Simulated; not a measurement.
# AlP monolayer: modes against uniaxial strain along a, the zigzag direction, with the width clamped, part 3 of 3

Aim: how do the optical modes of AlP monolayer shift and split under this strain?

DFT PBE, scalar-relativistic, plane waves, PAW; PAW set soft_1.

So far, highest optical mode at the zone centre (no LO-TO term) (cm⁻¹): step 4 (zone-centre response at rest) 524; step 6 (strain 5 %) 477.

### 7. Relaxation of a member: uniaxial strain of -3 % along a, the zigzag direction, with the width clamped

The cell takes a uniaxial strain of -3 % along a, the zigzag direction, with the width clamped. The cell is held, and the atoms relax in it.

The input, input.yaml:

```yaml
crystal:
  lattice:
    - [3.8210205436, 0.0, 0.0]
    - [-1.9105102718, 3.4114441847, 0.0]
    - [0.0, 0.0, 24.4]
  atoms:
    - { symbol: Al, position: [0.3345600682, 0.6691201363, 0.4098360656] }
    - { symbol: P, position: [0.6654399318, 0.3308798637, 0.4098360656] }
  periodic: [true, true, false]
kpoints:
  mp_grid: { grid: [9, 9, 1] }
hamiltonian:
  xc: pbe
  pseudopotentials: { kind: paw, paw: { folder: soft_1 } }
scf:
  occupations: { method: fixed }
output:
  forces: true
  stress: true
  eigenvalues: true
relax:
  adjacent_minimum: "off"
  f_tol: 0.001
  max_steps: 60
```

Run with:

```bash
$ dft run input.yaml --threads 4 --pin off --max-ram 16384MiB --backend cpu --events-out ev --progress --plain --runs-dir out
```

Numbers of over 12 decimals in the logs are rounded to 6 here.

The program printed:

```text
[...]
Crystal: 2 atoms, lattice volume = 318.059 Å³
Basis set: ecut = 420 eV, 6253 PW (Γ), exchange–correlation on 54×54×360 points (8 copies of the dense FFT grid, shifted against one another)
Bands: 8, of which v1, the nominal top of the filled ones, is band 4 counted from 1 (3 counted from 0)
Symmetry: 4 space group operations
[...]
--- Relaxed structure (4 steps of the walk, 4 accepted, 0 SCFs on fresh bases) ---
  F+E_penalty+E_count = -1293.36890075 eV   max|allowed force component| = 4.052e-4 eV/Å
  cell:  # Å, volume = 318.0588 Å³
    - [3.8210205436, 0.0, 0.0]
    - [-1.9105102718, 3.4114441847, 0.0]
    - [0.0, 0.0, 24.4]
  atoms:
    - { symbol: Al, position: [0.335213, 0.670425, 0.4098360656] }
    - { symbol: P, position: [0.664787, 0.329575, 0.4098360656] }
[key lines of the parts left out:]
SCF converged after 4 iterations
Free energy (F): -1293.368901 eV
Fermi energy:    -5.356655 eV
P = ½ c Tr σ = 1.7715 N/m
```

The job ended after 7.8 s (4 threads of Arm Neoverse V2, shared host; peak memory 0.54 GiB; 30 s of CPU time).

The steps of the relaxation:

```csv
step,energy less that of the first step (eV),largest force component (eV/Å)
1,0.0000,0.1453
2,-0.0006,0.0543
3,-0.0006,0.0004
4,-0.0006,0.0004
```

Forces are held to the 4 operations that the run works with; a distortion that breaks them can't arise in this run.

This step gave:

```yaml
gap_on_the_k_mesh: 2.350 eV
area_per_atom: 6.518 Å²
```

The largest force component left is 0.41 meV/Å.

### 8. Zone-centre modes of the member: uniaxial strain of -3 % along a, the zigzag direction, with the width clamped

The zone-centre modes follow for uniaxial strain of -3 % along a, the zigzag direction, with the width clamped.

input.yaml, the sections that differ from step 7:

```yaml
crystal:
  lattice:
    - [3.8210205436, 0.0, 0.0]
    - [-1.9105102718, 3.4114441847, 0.0]
    - [0.0, 0.0, 24.4]
  atoms:
    - { symbol: Al, position: [0.3352125672, 0.6704251343, 0.4098360656] }
    - { symbol: P, position: [0.6647874328, 0.3295748657, 0.4098360656] }
  periodic: [true, true, false]
output:
  eigenvalues: true
phonons:
  method: dfpt
# kpoints, hamiltonian, scf: as in step 7
# relax: removed
```

The program printed:

```text
[...]
Crystal: 2 atoms, lattice volume = 318.059 Å³
Basis set: ecut = 420 eV, 6253 PW (Γ), exchange–correlation on 54×54×360 points (8 copies of the dense FFT grid, shifted against one another)
Bands: 8, of which v1, the nominal top of the filled ones, is band 4 counted from 1 (3 counted from 0)
Symmetry: 4 space group operations
k-points: 25 of 81 (irreducible under 2 space group operations, time reversal used)
[...]
E sigma→0 (E₀):  -1293.368901 eV
Fermi energy:    -5.356650 eV
[...]
--- Band table (eV; the first three rows and the last of 25) ---
[...]
° read free of the cell's end (the report's vacuum.weakly_bound_levels)
[...]
ASR residual: 1.658e-4 → 0.000e0 eV/Å²; symmetrization residual: 2.667e-6 eV/Å²
[...]
ASR residual per site (eV/Å²): 5.34e-5 1.66e-4
  Γ frequencies (cm⁻¹): -55.82 0.00 0.00 0.00 556.28 558.40
[...]
[key lines of the parts left out:]
SCF converged after 9 iterations
Free energy (F): -1293.368901 eV
```

The job ended after 9 s (4 threads; peak memory 0.71 GiB; 33 s of CPU time).

This step gave:

| Property | Result |
| --- | --- |
| sum-rule residual before enforcement | 1.66e-4 eV/Å² |
| highest optical mode at the zone centre (no LO-TO term) | 558.4 cm⁻¹ |
| lowest optical zone-centre mode | -55.82 cm⁻¹ |

Without the LO-TO term. Patterns of degenerate modes are one choice out of their space. Modes at Γ, with each element's share of the kinetic energy (negative means imaginary):

```csv
mode,frequency (cm⁻¹),symmetry,Al %,P %
1,-55.8,B1,53,47
2,0.0,acoustic,47,53
3,0.0,acoustic,47,53
4,0.0,acoustic,47,53
5,556.3,B2,53,47
6,558.4,A1,53,47
```

Displacements in mode 1 (-55.8 cm⁻¹), the largest set to 1:
```
Al1  0.00  0.00  1.00
P2   0.00  0.00 -0.87
```

Displacements in mode 6 (558.4 cm⁻¹), the largest set to 1:
```
Al1  0.00  1.00  0.00
P2   0.00 -0.87  0.00
```

The lowest optical mode is imaginary, 55.8i cm⁻¹, so the energy falls along it, and the highest lies at 558.4 cm⁻¹.

Between step 4 and this run (strain -3 %) the value for the highest optical mode at the zone centre (no LO-TO term) moves from 524 cm⁻¹ to 558 cm⁻¹ (+7 %).

### 9. All members side by side

The members are set side by side, also those not shown above.

Energies are extrapolated to zero smearing, and E0 is that at rest; imaginary frequencies occur in the series; the cell is clamped and the atoms are relaxed. State of the crystal along the series:

```csv
strain (%),E - E0 (meV/atom),gap on mesh (eV)
-3,14.52,2.35
-2,6.365,2.354
-1,1.567,2.357
0,0,2.319
1,1.535,2.204
2,6.039,2.084
3,13.38,1.96
4,23.41,1.834
5,36,1.707
```

Optical modes are counted from below at rest and tracked from member to member by their patterns, and modes that stay within 0.3 cm⁻¹ of each other stand once; labels, where given, are those at rest, then, where named, those of the strained cell; imaginary frequencies occur in the series; the cell is clamped and the atoms are relaxed. Optical modes along the series:

```csv
strain (%),optical mode 1 A2'' (cm⁻¹),optical mode 2 E' single part (cm⁻¹),optical mode 3 E' to A1 single part (cm⁻¹)
-3,-55.82,556.3,558.4
-2,-29.85,546,546.4
-1,33.98,535.1,534.8
0,54.95,523.8,523.8
1,68.57,512.1,513.4
2,78.76,499.9,503.6
3,86.74,487.3,494.3
4,93.09,474.4,485.6
5,98.14,461.1,477.4
```

Value and slope at zero strain of a cubic (a lower polynomial where under five rows exist) through the rows within 2 % of rest. Slopes at rest:

```csv
mode,frequency (cm⁻¹),shift per percent of strain (cm⁻¹)
optical mode 2 E' single part,523.8,-11.53
optical mode 3 E' to A1 single part,523.8,-10.7
```

### 10. Outcome

```
members                                                          : 9
highest optical mode at the zone centre (no LO-TO term), at rest : 523.8 cm⁻¹
optical mode 2 E' single part, shift per percent                 : -11.53 cm⁻¹
optical mode 3 E' to A1 single part, shift per percent           : -10.70 cm⁻¹
```

The strain lowers the symmetry: the level at 523.8 cm⁻¹ splits, into 461.1 and 477.4 cm⁻¹ at +5 %. The fastest shift in the table of slopes is -11.5 cm⁻¹ for each percent (optical mode 2 E' single part). The width is clamped, so the contraction across the strain that a free sheet shows is left out. A mode is imaginary at strain (%) -3 and -2, where this structure is not a minimum. These are harmonic frequencies at zero temperature: anharmonic shifts, linewidths and thermal expansion are left out. The starting cell was built on a prototype and not taken from a measurement. Only the zone centre was solved, so an instability at another wavevector cannot show here. In a sheet the LO-TO splitting vanishes at the zone centre, so no such term is missing here.

[Logs are printed without paths, hosts, clocks, repeated set-up lines and the standing remarks that a program may print on its own settings, such as how far it seeks lower states.]

[Hosts, paths, dates, database ids (printed as entryN), source tags and the programs' standing remarks are cut or masked in the printed files.]
